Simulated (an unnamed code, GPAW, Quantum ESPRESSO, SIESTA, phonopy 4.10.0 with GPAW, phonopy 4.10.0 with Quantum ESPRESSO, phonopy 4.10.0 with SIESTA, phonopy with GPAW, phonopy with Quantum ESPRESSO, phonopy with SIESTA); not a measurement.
# Cs3SeI (Pm-3m): zone-centre modes from displaced atoms

Is this structure of Cs3SeI (Pm-3m) stable at the zone centre, and do the programs agree?

Main program and level: Quantum ESPRESSO 7.5; DFT PBE, scalar-relativistic, plane waves, JTH PAW pseudopotentials (first level).

The structure was built from a prototype and need not be the compound's stable phase.

**1. Starting point**

Symmetry: Pm-3m, No. 221, cubic system. The conventional cell has a = 6.935 Å, b = 6.935 Å, c = 6.935 Å, α = 90.00°, β = 90.00°, γ = 90.00°. Nearest to Se lie 6 Cs at 3.47 Å. Cs has 2 Se at 3.47 Å nearest. Farther neighbours and most contacts between anions are not listed.

As a file:

```cif
data_structure
_symmetry_space_group_name_H-M 'P 1'
_symmetry_Int_Tables_number 1
_cell_length_a 6.9350
_cell_length_b 6.9350
_cell_length_c 6.9350
_cell_angle_alpha 90.000
_cell_angle_beta 90.000
_cell_angle_gamma 90.000
_cell_volume 333.53
loop_
_atom_site_label
_atom_site_type_symbol
_atom_site_fract_x
_atom_site_fract_y
_atom_site_fract_z
_atom_site_occupancy
I1 I 0.00000 0.00000 0.00000 1
Se2 Se 0.50000 0.50000 0.50000 1
Cs3 Cs 0.50000 0.50000 0.00000 1
Cs4 Cs 0.50000 0.00000 0.50000 1
Cs5 Cs 0.00000 0.50000 0.50000 1
```

**2. A first look**

A cheap run with smearing and empty bands tells whether the crystal has a gap, which sets the smearing width and the k meshes later on.

This step: DFT PBE, scalar-relativistic, plane waves, PAW; PAW set soft_1 (unnamed code).

input.yaml

```yaml
crystal:
  lattice:
    - [6.935, 0.0, 0.0]
    - [0.0, 6.935, 0.0]
    - [0.0, 0.0, 6.935]
  atoms:
    - { symbol: I, position: [0.0, 0.0, 0.0] }
    - { symbol: Se, position: [0.5, 0.5, 0.5] }
    - { symbol: Cs, position: [0.5, 0.5, 0.0] }
    - { symbol: Cs, position: [0.5, 0.0, 0.5] }
    - { symbol: Cs, position: [0.0, 0.5, 0.5] }
kpoints:
  mp_grid: { grid: [4, 4, 4] }
hamiltonian:
  xc: pbe
  pseudopotentials: { kind: paw, paw: { folder: soft_1 } }
scf:
  occupations: { method: gaussian, width: 0.1 }
output:
  forces: true
  stress: true
  eigenvalues: true
```

The run is started by

```console
$ dft run input.yaml --threads 2 --pin off --max-ram 5120MiB --backend cpu --events-out ev --progress --plain --runs-dir out
```

Planned after this: relaxing the cell, Quantum ESPRESSO PBE; displaced cells, Quantum ESPRESSO PBE (own cell); force constants by phonopy, Quantum ESPRESSO PBE (own cell); relaxing the cell, GPAW PBE; forces on displaced atoms, GPAW PBE (own cell); force constants by phonopy, GPAW PBE (own cell); the two compared: Quantum ESPRESSO PBE JTH PAW 40 (own cell) and GPAW PBE 600 (own cell); forces on displaced atoms, SIESTA PBE TZP; from forces to phonons, SIESTA PBE TZP; the two compared: Quantum ESPRESSO PBE JTH PAW 40 (own cell) and SIESTA PBE TZP; the ladder. Settings of the main run: X PBE, P JTH PAW, cutoff 40 Ry, smearing width 0.002 Ry, 4×4×4 k-mesh, own relaxed cell on, 1×1×1 supercell, displacement 0.01 Å, n displaced cells 3.

**Question.** What will these runs give for the highest and lowest optical mode, Quantum ESPRESSO PBE JTH PAW 40 (own cell); and highest optical zone-centre mode (first level)?

With Quantum ESPRESSO PBE the optical modes of Cs3SeI at the zone centre run from 40i to 101 cm⁻¹, so the structure is a saddle point at this level. Without the LO-TO term the highest polar mode is the transverse one. In the first level's cell, SIESTA PBE TZP misses Quantum ESPRESSO PBE JTH PAW 40 by 20 % of its highest frequency (root mean square). Each in its own relaxed cell, GPAW PBE 600 misses Quantum ESPRESSO PBE JTH PAW 40 by 12 % of its highest frequency (root mean square).

* highest and lowest optical mode, Quantum ESPRESSO PBE JTH PAW 40 (own cell): 101 and -40 cm⁻¹
* highest and lowest optical mode, GPAW PBE 600 (own cell): 105 and -28 cm⁻¹
* highest and lowest optical mode, SIESTA PBE TZP: 133 and -30 cm⁻¹
* highest optical zone-centre mode (no LO-TO term) (first level): 101.3 cm⁻¹

GPAW PBE 600 (own cell) and SIESTA PBE TZP stand 17 % apart by the same measure. Imaginary modes count as negative numbers here; near zero a small change of the force constants moves a frequency far, so these shares overstate differences in soft modes and another measure could rank the levels otherwise. Every level has imaginary modes at the zone centre, so this structure is a saddle point. No LO-TO term was added to the displaced-cell results, so polar modes near Γ lack their splitting. These are harmonic frequencies at zero temperature: anharmonic shifts and linewidths and thermal expansion are left out. Spin-orbit coupling is left out, which can matter for the heavy elements here. The structure is a hypothetical one, built on a prototype.

Wall times in the study that this comes from, which may hold more runs than are used here (PBE, Cs3SeI, 5 atoms, k-mesh 4×4×4), on shared hosts:

| program | run | cutoff | basis | supercell | hardware | wall time |
| --- | --- | --- | --- | --- | --- | --- |
| unnamed code | SCF | 420 eV | – | – | 2 threads of Arm Neoverse V1 | 4.7 s |

[Host names and launcher messages were left out of these logs when they were recorded.]

[Logs are printed without paths, hosts, clocks, repeated set-up lines and the standing remarks that a program may print on its own settings, such as how far it seeks lower states.]

[Hosts, paths, dates, database ids (printed as entryN), source tags and the programs' standing remarks are cut or masked in the printed files.]
